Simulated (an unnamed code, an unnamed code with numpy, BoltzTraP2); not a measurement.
## KAgBr2 (invented, alpha-NaFeO2 type): polar coupling, polarons and model mobilities

Aim: how strongly do carriers in KAgBr2 (invented, alpha-NaFeO2 type) couple to the lattice, and what mobility can be expected? The cell was relaxed beforehand at this level; its volume lies 16.7 % under that of the starting entry.

Method: DFT PBEsol, scalar-relativistic, plane waves, PAW, in the unnamed code.

### Step 1. The structure

The structure is trigonal, space group R-3m (No. 166). Conventional cell: a = 4.313 Å, b = 4.313 Å, c = 20.800 Å, α = 90.00°, β = 90.00°, γ = 120.00°. Nearest to K lie 6 Br at 3.21 Å. Nearest to Ag lie 6 Br at 2.88 Å. Nearest to Br lie 3 Ag at 2.88 Å and 3 K at 3.21 Å. Farther neighbours and most contacts between anions are not listed.

### Step 2. Tighter thresholds

The runs that follow take small differences, which need a base closer to rest than an ordinary relaxation gives.

Contents of input.yaml:

```yaml
crystal:
  lattice:
    - [2.1562992744, 1.2449401217, 6.9332062806]
    - [-2.1562992744, 1.2449401217, 6.9332062806]
    - [0.0, -2.4898797779, 6.9332063642]
  atoms:
    - { symbol: K, position: [1.0, 0.0, 0.0] }
    - { symbol: Ag, position: [0.5, 0.5, 0.5] }
    - { symbol: Br, position: [0.2360992909, 0.2360992909, 0.2360992909] }
    - { symbol: Br, position: [0.7639007091, 0.7639007091, 0.7639007091] }
kpoints:
  mp_grid: { grid: [9, 9, 9] }
hamiltonian:
  xc: pbesol
scf:
  occupations: { method: fixed }
output:
  forces: true
  stress: true
  eigenvalues: true
  write_density: true
  write_potential: true
  elf: true
  volumetric_format: npy
relax:
  adjacent_minimum: "off"
  f_tol: 0.001
  max_steps: 60
  cell: { stress_tol: 0.01 }
```

The run is started by

```sh
$ dft run input.yaml --threads 2 --pin off --max-ram 5120MiB --backend cpu --events-out ev --progress --plain --runs-dir out
```

Numbers of over 12 decimals in the logs are rounded to 6 here.

Output:

```text
[...]
cell:  # Å, volume = 111.7402 Å³
    - [2.156930, 1.245304, 6.933407]
    - [-2.156930, 1.245304, 6.933407]
    - [0, -2.490608, 6.933407]
  atoms:
    - { symbol: K, position: [1.0, 5.551115123125783e-17, 0.0] }
    - { symbol: Ag, position: [0.5, 0.5, 0.500000] }
    - { symbol: Br, position: [0.236099, 0.236099, 0.236099] }
    - { symbol: Br, position: [0.763901, 0.763901, 0.763901] }
[key lines of the parts left out:]
SCF converged after 5 iterations
Free energy (F): -14515.115923 eV
Fermi energy:    4.938804 eV
P = ⅓ Tr σ = 0.0040 GPa (0.040 kbar)
```

The job ended after 9.2 s (2 threads of AMD EPYC 9R45, shared host; peak memory 0.56 GiB).

Little changed from the start: no atom moved by 0.005 Å and no cell edge by 0.1 %.

This step gave:

* free energy: -14515.1159 eV
* pressure: 0.004020 GPa
* energy per atom: -3628.7790 eV
* volume per atom: 27.94 Å³
* VBM k: 0.4444, 0.4444, 0.4444
* CBM k: 0, 0, 0
* gap on the ground-state mesh: 2.098 eV
* direct gap on the ground-state mesh: 2.232 eV

### Step 3. Effective masses

Central differences along 13 directions give the curvature at each extremum. Two step lengths are used, which the caption names.

Contents of input.yaml:

```yaml
crystal:
  lattice:
    - [2.1569299004, 1.2453042138, 6.9334072481]
    - [-2.1569299004, 1.2453042138, 6.9334072481]
    - [0.0, -2.4906079621, 6.9334073317]
  atoms:
    - { symbol: K, position: [1.0, 0.0, 0.0] }
    - { symbol: Ag, position: [0.5, 0.5, 0.5] }
    - { symbol: Br, position: [0.2360985182, 0.2360985182, 0.2360985182] }
    - { symbol: Br, position: [0.7639014818, 0.7639014818, 0.7639014818] }
kpoints:
  mp_grid: { grid: [9, 9, 9] }
hamiltonian:
  xc: pbesol
scf:
  occupations: { method: gaussian, width: 0.01 }
  n_extra_bands: 10
output:
  eigenvalues: true
  eigenstates:
    kpoints:
      - [0.0, 0.0, 0.0]
      - [0.002746288, -0.002746288, 0.0]
      - [0.001585571, 0.001585571, -0.003171141]
      - [0.008827888, 0.008827888, 0.008827888]
      - [0.003063087, -0.000820751, -0.002242335]
      - [0.000820751, -0.003063087, 0.002242335]
      - [0.008184179, 0.00430034, 0.00624226]
      - [-0.00430034, -0.008184179, -0.00624226]
      [... 151 more points cut here ...]
checkpoint:
  read: start.run
  write: ck
  compress: false
  write_wavefunctions: false
  write_every: 100000
```

Output:

```text
Warning: checkpoint.read: basis.xc_grid differs: saved 2, current 1 (points along each axis for each point of the dense box; where the key is left out runs that use forces, runs that use the stress, dielectric runs by a finite field, finite-displacement phonons, runs of phonons.displacement_patterns under a GGA or a meta-GGA, phonons by method: dfpt, dielectric runs by the response, runs on support functions, runs on [...]
[...]
--- Band table (eV; the first three rows and the last of 85) ---
  k-point 0: bands = [... 17 lower, 3.5997, 3.8042, 4.8054, 4.8054, 7.0373, 9.4606, 11.0774, 12.0771, ... 6 higher]
  k-point 1: bands = [... 17 lower, 3.6072, 3.7745, 4.6882, 4.7865, 7.4771, 9.7357, 11.0599, 11.6459, ... 6 higher]
  k-point 2: bands = [... 17 lower, 3.5370, 3.6362, 4.4330, 4.7761, 8.3409, 10.1068, 10.7616, 11.5647, ... 6 higher]
  k-point 84: bands = [... 17 lower, 3.5112, 3.6885, 4.6899, 4.8764, 8.3591, 9.4762, 10.3968, 11.6066, ... 6 higher]
[key lines of the parts left out:]
SCF converged after 2 iterations
Free energy (F): -14515.115996 eV
Fermi energy:    5.988071 eV
```

The job ended after 6 s (2 threads; peak memory 0.57 GiB; 12 s of CPU time).

This step gave:

```yaml
free_energy: -14515.1160 eV
gap: 2.095 eV
least_direct_gap_at_the_extrema: 2.232 eV
```

Principal masses from central differences at 0.008 and 0.03 1/Å; none where several bands meet, where no mass tensor could be fitted or where the gap at the point is too small for a parabola. Band extrema:

| band | point | k1 | k2 | k3 | valleys in the zone | degeneracy | E - E_VBM (eV) | direct gap there (eV) | m1 (m_e) | m2 (m_e) | m3 (m_e) | DOS mass of one valley (m_e) | conductivity mass (m_e) | non-parabolicity (1/eV) |
| --- | --- | --- | --- | --- | --- | --- | --- | --- | --- | --- | --- | --- | --- | --- |
| conduction | Γ | 0 | 0 | 0 | 1 | 1 | 2.095 | 2.232 | 0.278 | 0.278 | 0.312 | 0.288 | 0.288 | - |
| valence | T | -0.5 | -0.5 | -0.5 | 1 | 2 | 0 | 3.269 | - | - | - | - | - | - |
| valence | L | 0 | 0 | -0.5 | 3 | 1 | -0.0909 | 4.322 | 0.627 | 2.76 | 18.6 | 3.18 | 1.49 | - |

The refined gap is 2.095 eV, 4 meV under the value on the ground-state mesh, which misses an extremum.

### Step 4. Deformation potentials

Levels of different cells share no zero. Differences between bands need none; single edges are taken against a deep semicore band.

This step: DFT PBEsol, scalar-relativistic, plane waves, PAW (unnamed code with numpy post-processing).

This step gave:

```yaml
modulus_for_uniform_scaling_voigt: 29.1 GPa
conduction_volume_potential: -3.255 eV, from the deepest semicore band
valence_volume_potential: -1.92 eV, from the deepest semicore band
longitudinal_constants: 37.9, 37.9, 36.8 GPa, along x, y and z of the run's Cartesian frame, ions relaxed
effective_acoustic_potentials: 3.3, 2.4 eV, electrons and holes, as the scattering model takes them: the volume part, with a shear part where a uniaxial potential or b and d were obtained; below cubic symmetry the r.m.s. over the strain directions that were run, each counted once
bulk_modulus: 28.8 GPa
volume_deformation_potential_of_the_gap: -1.336 eV, dE_gap/dlnV
pressure_coefficient_of_the_gap: 46.9 meV/GPa
```

Central differences at +-0.005; hydro per unit volume strain; mean over a degenerate set; potential at the nuclei: smooth potential under a Gaussian of 0.2 Å, mean over atoms; neither reference gives absolute potentials. Deformation, by row:

| strain | band | point | kx (Å⁻¹) | ky (Å⁻¹) | kz (Å⁻¹) | dE/d(strain), from the electrostatic potential at the nuclei (eV) | the same from the deepest semicore band (eV) | lowest branch less the mean (eV) | highest branch less the mean (eV) |
| --- | --- | --- | --- | --- | --- | --- | --- | --- | --- |
| hydro | conduction | Γ | 0 | 0 | 0 | - | -3.255 | - | - |
| hydro | valence | T | 0 | 0 | -0.453 | - | -1.92 | 0 | 0 |
| xx | conduction | Γ | 0 | 0 | 0 | - | -3.131 | - | - |
| xx | valence | T | 0 | 0 | -0.453 | - | -1.83 | -2.05 | 2.05 |
| zz | conduction | Γ | 0 | 0 | 0 | - | -3.457 | - | - |
| zz | valence | T | 0 | 0 | -0.453 | - | -2.001 | 0 | 0 |

One per cent more volume, by uniform scaling, moves the gap of 2.09 eV by -13 meV.

### Step 5. Linear response at Γ

Polar scattering is set by the two dielectric constants and the longitudinal optical modes, which linear response at the zone centre gives.

This step: DFT PBEsol, scalar-relativistic, plane waves, PAW (unnamed code).

input.yaml, the sections that differ from step 3:

```yaml
scf:
  occupations: { method: fixed }
output:
  eigenvalues: true
phonons:
  method: dfpt
  dielectric: true
  rigid_motions: translations
# crystal, kpoints, hamiltonian: as in step 3
# checkpoint: removed
```

Output:

```text
[...]
Crystal: 4 atoms, lattice volume = 111.740 Å³
Basis set: ecut = 420 eV, 2159 PW (Γ), exchange–correlation on 100×100×100 points (8 copies of the dense FFT grid, shifted against one another)
Bands: 26, of which v1, the nominal top of the filled ones, is band 21 counted from 1 (20 counted from 0)
Symmetry: 12 space group operations
k-points: 205 of 729 (irreducible under 2 space group operations, time reversal used)
[...]
optical modes at Γ + LO–TO along q̂ = [1.0000, 0.0000, 0.0000]:
      ω (cm⁻¹)  modes    IR ((D/Å)²/amu)
[...]
optical modes at Γ + LO–TO along q̂ = [0.0000, 1.0000, 0.0000]:
      ω (cm⁻¹)  modes    IR ((D/Å)²/amu)
[...]
optical modes at Γ + LO–TO along q̂ = [0.0000, 0.0000, 1.0000]:
      ω (cm⁻¹)  modes    IR ((D/Å)²/amu)
[...]
81.70      1             0.1558
        114.95      2             3.2809
        119.50      1             0.0000
        169.03      1             2.1257
[key lines of the parts left out:]
SCF converged after 9 iterations
Free energy (F): -14515.115923 eV
Fermi energy:    4.938805 eV
```

Run time: 3.5 min. Hardware: 2 threads; peak memory 2.5 GiB; 6.9 min of CPU time.

This step gave:

| Property | Result |
| --- | --- |
| free energy | -14515.1159 eV |
| point group | -3m |

ε∞:

```
4.04 0.00 0.00
0.00 4.04 0.00
0.00 0.00 3.54
```

ε₀ (ions relaxed, fixed cell):

```
8.75 0.00 0.00
0.00 8.75 0.00
0.00 0.00 7.49
```

Born charge (rows field, columns displacement) (e), principal values of the symmetric part by kind of site:

| atom | atoms with these values | low | middle | high | mean |
| --- | --- | --- | --- | --- | --- |
| K1 | 1 | 1.07 | 1.07 | 1.50 | 1.21 |
| Ag2 | 1 | 0.86 | 1.55 | 1.55 | 1.32 |
| Br3 | 2 | -1.31 | -1.31 | -1.18 | -1.27 |

In full for Br3:

```
-1.31  0.00  0.00
 0.00 -1.31  0.00
 0.00  0.00 -1.18
```

Transverse modes. Lines of the infrared spectrum (strongest = 100):

| position (cm⁻¹) | label | IR intensity ((D/A)^2/amu), degenerate modes summed, relative |
| --- | --- | --- |
| 66 | Eu | 33 |
| 68 | Eg | 0.0 |
| 71 | A2u | 17 |
| 115 | Eu | 100 |
| 120 | A1g | 0.0 |
| 134 | A2u | 53 |

No LO-TO term; unit eigenvectors of the mass-weighted matrix. Modes at Γ, with each element's share of the kinetic energy:

| mode | frequency (cm⁻¹) | symmetry | K % | Ag % | Br % |
| --- | --- | --- | --- | --- | --- |
| 1 | 0.0 | - | 13 | 35 | 52 |
| 2 | 0.0 | - | 13 | 35 | 52 |
| 3 | 0.0 | - | 13 | 35 | 52 |
| 4 | 66.1 | Eu | 14 | 64 | 22 |
| 5 | 66.1 | Eu | 14 | 64 | 22 |
| 6 | 67.9 | Eg | 0 | 0 | 100 |
| 7 | 67.9 | Eg | 0 | 0 | 100 |
| 8 | 71.0 | A2u | 1 | 63 | 36 |
| 9 | 114.9 | Eu | 73 | 1 | 26 |
| 10 | 114.9 | Eu | 73 | 1 | 26 |
| 11 | 119.5 | A1g | 0 | 0 | 100 |
| 12 | 133.8 | A2u | 86 | 2 | 12 |

Displacements in mode 4 (66.1 cm⁻¹), the largest set to 1:
```
K1   0.00 -0.78  0.00
Ag2  0.00  1.00  0.00
Br3  0.00 -0.48  0.00
Br4  0.00 -0.48  0.00
```

Displacements in mode 12 (133.8 cm⁻¹), the largest set to 1:
```
K1   0.00  0.00  1.00
Ag2  0.00  0.00 -0.09
Br3  0.00  0.00 -0.18
Br4  0.00  0.00 -0.18
```

The ions raise the dielectric constant from 3.87 to 8.33, as means over the axes. At Γ itself the modes leave out the LO-TO term; with it the longitudinal polar modes lie above their transverse partners.

### Step 6. Models fed with these numbers

The masses and dielectric data now enter closed formulas: Feynman's polaron for polar coupling, and, with the potentials and the stiffness, relaxation times for acoustic, polar and impurity scattering.

This step: DFT PBEsol, scalar-relativistic, plane waves, PAW (unnamed code with numpy post-processing).

Numbers from this step:

| Property | Result |
| --- | --- |
| electron hydrogenic level | 56.5 meV, effective-mass donor or acceptor, conductivity mass and static constant |
| electron bohr radius | 15.3 Å |

Parabolic valleys; elastic rates added, polar scattering with in-scattering (Rode's ladder). Electrons at 300 K, model:

| n = N_ionised (cm^-3) | mobility (cm²/Vs) | \|S\| (uV/K) | conductivity (S/cm) | power factor (uW/cm K²) |
| --- | --- | --- | --- | --- |
| 1.00e15 | 71.4 | 941 | 0.0114 | 0.0101 |
| 1.00e16 | 70.9 | 743 | 0.114 | 0.0627 |
| 1.00e17 | 68.9 | 548 | 1.1 | 0.332 |
| 1.00e18 | 64.4 | 358 | 10.3 | 1.32 |
| 1.00e19 | 64.6 | 176 | 103 | 3.2 |
| 1.00e20 | 72 | 52 | 1150 | 3.17 |

Isotropic Froehlich model, one effective LO mode; binding, v, w, mass and radius near 0 K, while the mobility takes v and w at 300 K. Polarons, by row:

| carrier | Froehlich alpha | alpha hw (meV) | Feynman binding energy (meV) | v | w | model mass v²/w² (band masses) | radius (Å) | Hellwarth mobility at 300 K (cm²/Vs) |
| --- | --- | --- | --- | --- | --- | --- | --- | --- |
| electron | 2.05 | 36.4 | 37.7 | 3.21 | 2.66 | 1.45 | 47.3 | 50 |
| hole | 5.68 | 101 | 112 | 4.44 | 1.9 | 5.46 | 8.97 | 1.48 |

300 K, model. Table of mobility, electron, mobility by carriers:

| carriers (cm^-3) | mobility, electron, mobility (cm²/Vs) |
| --- | --- |
| 1.0e15 | 71.4 |
| 1.0e16 | 70.9 |
| 1.0e17 | 68.9 |
| 1.0e18 | 64.4 |
| 1.0e19 | 64.6 |
| 1.0e20 | 72 |

Models at n = N_ionised = 1e16 cm^-3; no intervalley or optical deformation scattering. Electron mobility against temperature; values in cm²/Vs:

| temperature (K) | Hellwarth polaron | acoustic | polar optical | impurity | total |
| --- | --- | --- | --- | --- | --- |
| 100 | 135 | 24500 | 357 | 8810 | 307 |
| 150 | 82.7 | 13400 | 156 | 13800 | 147 |
| 200 | 64.8 | 8680 | 105 | 19300 | 102 |
| 300 | 50 | 4730 | 72.8 | 31400 | 70.9 |
| 400 | 42.9 | 3070 | 60.3 | 44600 | 58.6 |
| 500 | 38.6 | 2200 | 53.2 | 58900 | 51.4 |
| 700 | 33.1 | 1330 | 44.7 | 90000 | 42.6 |

Models at n = N_ionised = 1e16 cm^-3; no intervalley or optical deformation scattering. Hole mobility, Hellwarth polaron against temperature:

| temperature (K) | hole mobility, Hellwarth polaron (cm²/Vs) |
| --- | --- |
| 100 | 2.93 |
| 150 | 1.89 |
| 200 | 1.63 |
| 300 | 1.48 |
| 400 | 1.42 |
| 500 | 1.38 |
| 700 | 1.31 |

Formulas: α = (e²/4πε₀ħ)(1/ε∞ − 1/ε₀)√(m/2ħω) with the density-of-states mass of one valley; Feynman's variational v and w at temperature (Ōsaka), with Hellwarth's mobility on the conductivity mass; acoustic rate ∝ D² kT g(E)/C; Brooks–Herring impurities; elastic rates added at each energy, and the polar term solved with its in-scattering on Rode's ladder of energies E ± ħω; hydrogenic level 13.6 eV · m/ε₀² on the conductivity mass. The relaxation-time rows were computed again from the same inputs, since a first pass had left out the in-scattering and read low.

The models took:

| Item | Value |
| --- | --- |
| masses from | DFT PBEsol, scalar-relativistic, plane waves, PAW  |
| coupling from | DFT PBEsol, scalar-relativistic, plane waves, PAW  |
| ε∞ | 3.874  |
| ε static | 8.331  |
| LO energy | 17.74 meV, effective (Hellwarth-Biaggio B) |
| longitudinal modulus | 37.5 GPa |
| potential reference | deepest semicore band  |
| electron DOS mass | 0.288 m_e, one valley and band |
| electron conductivity mass | 0.288 m_e |
| electron valleys or bands | 1  |
| electron deformation potential | 3.3 eV (0.5 at least) |
| hole DOS mass | 2.2 m_e, one valley and band |
| hole conductivity mass | 1.68 m_e |
| hole valleys or bands | 2  |

### Step 7. Summary of results

| Quantity | Value |
| --- | --- |
| electron polaron | α = 2.05, binding 37.7 meV, Hellwarth mobility (polar modes) 50 cm²/Vs at 300 K |
| hole polaron | α = 5.68, binding 112 meV, Hellwarth mobility (polar modes) 1.48 cm²/Vs at 300 K |
| electron mobility, model, 300 K, 1e17 cm⁻³ | 68.9 cm²/Vs |
| electron hydrogenic level | 56.5 meV, effective-mass donor or acceptor, conductivity mass and static constant |
| electron bohr radius | 15.3 Å |

The relaxation-time mobilities include in-scattering, computed again from the inputs after a first pass without it. Both carriers couple with intermediate strength, and form large polarons of raised mass. No relaxation-time mobility is given for the hole: its polar coupling is too strong for a scattering picture. The continuum model cannot tell whether a carrier traps itself on a few atoms, as holes do in many halides and oxides. Two models stand side by side: the polaron model dresses the carrier and counts polar modes alone, while the relaxation-time model keeps the bare mass and adds acoustic and impurity scattering, so their mobilities need not agree. Hellwarth's formula also reads low where kT is well under the phonon energy, by about 3kT/2ħω. For electrons at 300 K and 1e16 cm⁻³ the polar optical scattering limits the model's mobility. These are closed-form models on parabolic, isotropic bands, good for trends. They leave out intervalley, optical deformation and piezoelectric scattering, so where polar coupling is weak the mobilities can be several times too high, for holes up to ten times. Semilocal functionals usually give gaps that are too small, and light masses that are too light along with them. Spin–orbit coupling is left out, which can shift and split bands of the heavier elements. The structure was built on a prototype and is not known to exist; its stability against other structures was not tested.

[Launcher and loader lines and one remark on files are left out of these logs.]

[Logs are printed without paths, hosts, clocks, repeated set-up lines and the standing remarks that a program may print on its own settings, such as how far it seeks lower states.]

[Hosts, paths, dates, database ids (printed as entryN), source tags and the programs' standing remarks are cut or masked in the printed files.]
